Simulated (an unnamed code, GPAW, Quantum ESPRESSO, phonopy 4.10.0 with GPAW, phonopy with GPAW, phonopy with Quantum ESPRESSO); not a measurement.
# BiBr3 (Pm-3m): what a setting does to phonons from forces, part 3 of 3

Aim: how the phonons of BiBr3 (Pm-3m) from displaced cells move with one setting.

Quantum ESPRESSO 7.5; DFT LDA, scalar-relativistic, plane waves, JTH PAW pseudopotentials (first level; the others are named where they enter).

So far, highest optical zone-centre mode (no LO-TO term) (cm⁻¹): step 5 (from forces to phonons, Quantum ESPRESSO LDA (own cell)) -25.4; step 10 (force constants by phonopy, shift 0.001 Å, LDA, phonopy 4.10.0 with GPAW) 97.6; step 13 (from forces to phonons, shift 0.005 Å, LDA, phonopy 4.10.0 with GPAW) 97.4; step 16 (force constants by phonopy, shift 0.05 Å, LDA, phonopy 4.10.0 with GPAW) 99.0; step 19 (from forces to phonons, shift 0.1 Å, LDA, phonopy 4.10.0 with GPAW) 112.

The structure was built from a prototype and need not be the compound's stable phase.

## Step 21: Displaced cells, shift 0.2 Å

Level of this step: DFT LDA, scalar-relativistic, numerical atomic orbitals (szp(dzp)), GPAW PAW setups (GPAW).

forces.py reads:

```python
import os
import numpy as np
from ase.io import read, write
from gpaw import GPAW, FermiDirac
from glob import glob
from ase.parallel import parprint, world

def calculator(label):
    return GPAW(mode='lcao', basis='szp(dzp)', h=0.14, xc='LDA', kpts={'size': (4, 4, 4), 'gamma': True},
                occupations=FermiDirac(0.01), convergence={'density': 1e-7}, maxiter=200, txt=label + '.txt')

forces = []
for name in sorted(glob('POSCAR-*')):
    atoms = read(name, format='vasp')
    atoms.calc = calculator(name.replace('POSCAR', 'disp'))
    forces.append(atoms.get_forces())
    parprint(name, 'energy', round(atoms.get_potential_energy(), 6), 'eV  largest force', round(float(abs(forces[-1]).max()), 5), 'eV/A', flush=True)
if world.rank == 0:
    np.save('forces.npy', np.array(forces))
```

POSCAR reads:

```
Bi Br
 1.0000000000000000
     5.5984077999999995    0.0000000000000000    0.0000000000000000
     0.0000000000000000    5.5984077999999995    0.0000000000000000
     0.0000000000000000    0.0000000000000000    5.5984077999999995
 Bi  Br 
   1   3
Direct
  0.0000000000000000  0.0000000000000000  0.0000000000000000
  0.5000000000000000  0.0000000000000000  0.0000000000000000
  0.0000000000000000  0.5000000000000000  0.0000000000000000
  0.0000000000000000  0.0000000000000000  0.5000000000000000
```

displace.py reads:

```python
import phonopy
from phonopy.interface.calculator import read_crystal_structure, write_supercells_with_displacements

cell, info = read_crystal_structure('POSCAR', interface_mode='vasp')
ph = phonopy.Phonopy(cell, supercell_matrix=[1, 1, 1], primitive_matrix='P')
ph.generate_displacements(distance=0.2)
write_supercells_with_displacements('vasp', ph.supercell, ph.supercells_with_displacements)
ph.save('phonopy_disp.yaml')
print(len(ph.supercells_with_displacements), 'displaced supercells of', len(ph.supercell), 'atoms')
```

Launch:

```bash
python displace.py
mpirun -n 2 gpaw python forces.py
```

The program printed:

```text
POSCAR-001 energy -10.478056 eV  largest force 0.85479 eV/A
POSCAR-002 energy -10.483544 eV  largest force 0.54435 eV/A
```

The largest force components lie between 0.54 and 0.85 eV/Å.

## Step 22: From forces to phonons, shift 0.2 Å

phonons.py reads:

```python
import numpy as np
import phonopy

ph = phonopy.load('phonopy_disp.yaml', produce_fc=False, is_nac=False)
f = np.load('forces.npy')
ph.forces = f - f.mean(axis=1, keepdims=True)
ph.produce_force_constants()
ph.symmetrize_force_constants()
ph.run_qpoints([[0, 0, 0]])
print('THz', np.round(ph.qpoints.frequencies[0], 3))
ph.set_irreps([0, 0, 0], degeneracy_tolerance=0.05)
ph.show_irreps()
```

Launch:

```bash
python phonons.py
```

The program printed:

```text
THz [-1.709 -1.709 -1.709 -1.25  -1.25  -1.25  -0.     0.     0.     4.071
  4.071  4.071]

-------------------------------
  Irreducible representations
-------------------------------
q-point: [0. 0. 0.]
Point group: m-3m
Point group at q-point: m-3m

Original rotation matrices:

     1         2         3         4         5         6
 --------  --------  --------  --------  --------  --------
  1  0  0  -1  0  0   0 -1  0   0  1  0  -1  0  0   1  0  0
  0  1  0   0 -1  0   1  0  0  -1  0  0   0 -1  0   0  1  0
  0  0  1   0  0 -1   0  0  1   0  0 -1   0  0  1   0  0 -1

     7         8         9        10        11        12
 --------  --------  --------  --------  --------  --------
[...]
13        14        15        16        17        18
 --------  --------  --------  --------  --------  --------
[...]
37        38        39        40        41        42
[...]
43        44        45        46        47        48
[...]
Transformation matrix:

 1.000  0.000  0.000
 0.000  1.000  0.000
 0.000  0.000  1.000
[...]
C4^2       sgh       C2        sgd       C3        S6
[...]
C2        sgd       C3        S6        C4        S4
[...]
C3        S6        C2        sgd       C3        S6
[...]
C4        S4        C3        S6        C4        S4
[...]
C3        S6        C2        sgd       C3        S6
 --------  --------  --------  --------  --------  --------
[...]
C2        sgd       C3        S6        C4        S4
 --------  --------  --------  --------  --------  --------
[...]
0  0 -1   0  0  1   0  0 -1   0  0  1   0  0 -1   0  0  1
  0 -1  0   0  1  0  -1  0  0   1  0  0   0  1  0   0 -1  0

Character table:

  1 (  -1.709): T1u
    ( 3,   0.0) ( 3, 180.0) ( 1,   0.0) ( 1, 180.0) ( 1, 180.0) ( 1,   0.0)
    ( 1,   0.0) ( 1, 180.0) ( 1, 180.0) ( 1,   0.0) ( 1, 180.0) ( 1,   0.0)
    ( 1, 180.0) ( 1,   0.0) ( 1, 180.0) ( 1,   0.0) ( 0,   0.0) ( 0,   0.0)
[...]
4 (  -1.250): T2u
[...]
7 (  -0.000): T1u
[...]
10 (   4.071): T1u
[...]
( 0,   0.0) ( 0,   0.0) ( 1, 180.0) ( 1,   0.0) ( 0,   0.0) ( 0,   0.0)
    ( 1, 180.0) ( 1,   0.0) ( 0,   0.0) ( 0,   0.0) ( 1,   0.0) ( 1, 180.0)
```

The highest optical mode goes from 25i cm⁻¹ in the first run to 136 cm⁻¹ in the same cell.

## Step 23: Side by side: Quantum ESPRESSO LDA JTH PAW 40 (own cell) and GPAW LDA szp(dzp), shift 0.2 A

Numbers from this step:

```
root-mean-square difference : 93.18 cm⁻¹
largest difference          : 161.2 cm⁻¹
```

Optical modes, paired by symmetry label. Frequencies side by side, by row:

| q (reciprocal lattice) | mode | Quantum ESPRESSO LDA JTH PAW 40 (own cell) (cm⁻¹) | GPAW LDA szp(dzp), shift 0.2 A (cm⁻¹) |
| --- | --- | --- | --- |
| 0 0 0 | 1 | -61.57 | -57.02 |
| 0 0 0 | 2 | -61.57 | -57.02 |
| 0 0 0 | 3 | -61.57 | -57.02 |
| 0 0 0 | 4 | -35.67 | -41.69 |
| 0 0 0 | 5 | -35.67 | -41.69 |
| 0 0 0 | 6 | -35.67 | -41.69 |
| 0 0 0 | 7 | -25.41 | 135.8 |
| 0 0 0 | 8 | -25.41 | 135.8 |
| 0 0 0 | 9 | -25.41 | 135.8 |

The largest difference on the solved modes is 161.2 cm⁻¹, 262 % of the first level's largest frequency in size, on a mode that goes from 25i to 136 cm⁻¹.

## Step 24: All levels side by side

Results are set side by side.

Optical modes at the zone centre, no LO-TO term. Levels:

| level | volume (Å³/atom) | highest (cm⁻¹) | median (cm⁻¹) | lowest optical (cm⁻¹) | imaginary modes |
| --- | --- | --- | --- | --- | --- |
| Quantum ESPRESSO LDA JTH PAW 40 (own cell) | 43.87 | -25.4 | -35.7 | -61.6 | 9 |
| GPAW LDA szp(dzp), shift 0.02 A | 43.87 | 95.7 | -40.4 | -75.7 | 6 |
| GPAW LDA szp(dzp), shift 0.001 A | 43.87 | 97.6 | -30.3 | -73.1 | 6 |
| GPAW LDA szp(dzp), shift 0.005 A | 43.87 | 97.4 | -31.6 | -73.4 | 6 |
| GPAW LDA szp(dzp), shift 0.05 A | 43.87 | 99 | -48.1 | -74.2 | 6 |
| GPAW LDA szp(dzp), shift 0.1 A | 43.87 | 111.9 | -45.6 | -67.4 | 6 |
| GPAW LDA szp(dzp), shift 0.2 A | 43.87 | 135.8 | -41.7 | -57 | 6 |

The highest mode spans -25.4 to 135.8 cm⁻¹ over the rows.

## Step 25: Results

```yaml
space_group_after_relaxation: Pm-3m
highest_and_lowest_optical_mode_quantum_espresso_lda_jth_paw_40_own_cell: -25 and -62 cm⁻¹
highest_and_lowest_optical_mode_gpaw_lda_szp_dzp_shift_0p02_a: 96 and -76 cm⁻¹
highest_and_lowest_optical_mode_gpaw_lda_szp_dzp_shift_0p001_a: 98 and -73 cm⁻¹
highest_and_lowest_optical_mode_gpaw_lda_szp_dzp_shift_0p005_a: 97 and -73 cm⁻¹
highest_and_lowest_optical_mode_gpaw_lda_szp_dzp_shift_0p05_a: 99 and -74 cm⁻¹
highest_and_lowest_optical_mode_gpaw_lda_szp_dzp_shift_0p1_a: 112 and -67 cm⁻¹
highest_and_lowest_optical_mode_gpaw_lda_szp_dzp_shift_0p2_a: 136 and -57 cm⁻¹
highest_optical_zone_centre_mode_no_lo_to_term_first_level: -25.4 cm⁻¹
```

**Reading.** No other member holds the modes within 1 cm⁻¹ of shift 0.02 A; the nearest moves one by 7.8 cm⁻¹, so the series doesn't show convergence. Against the plane-wave reference shift 0.02 A misses by 114 % of its largest frequency in size (root mean square), an offset that the series doesn't resolve (program, basis, potentials). With Quantum ESPRESSO LDA the optical modes of BiBr3 at the zone centre run from 62i to -25 cm⁻¹, so the structure is a saddle point at this level. Without the LO-TO term the highest polar mode is the transverse one. Every level has imaginary modes at the zone centre, so this structure is a saddle point. All members share one cell. Only the limit of small shifts gives harmonic frequencies; anharmonic terms grow as the square of the shift, soonest in soft modes. Linewidths and thermal expansion are left out. Spin-orbit coupling is left out, which can matter for the heavy elements here. The unnamed code's run uses PAW files made for PBE under another functional. The structure is a hypothetical one, built on a prototype.

[Host names and launcher messages were left out of these logs when they were recorded.]

[Logs are printed without paths, hosts, clocks, repeated set-up lines and the standing remarks that a program may print on its own settings, such as how far it seeks lower states.]

[Hosts, paths, dates, database ids (printed as entryN), source tags and the programs' standing remarks are cut or masked in the printed files.]
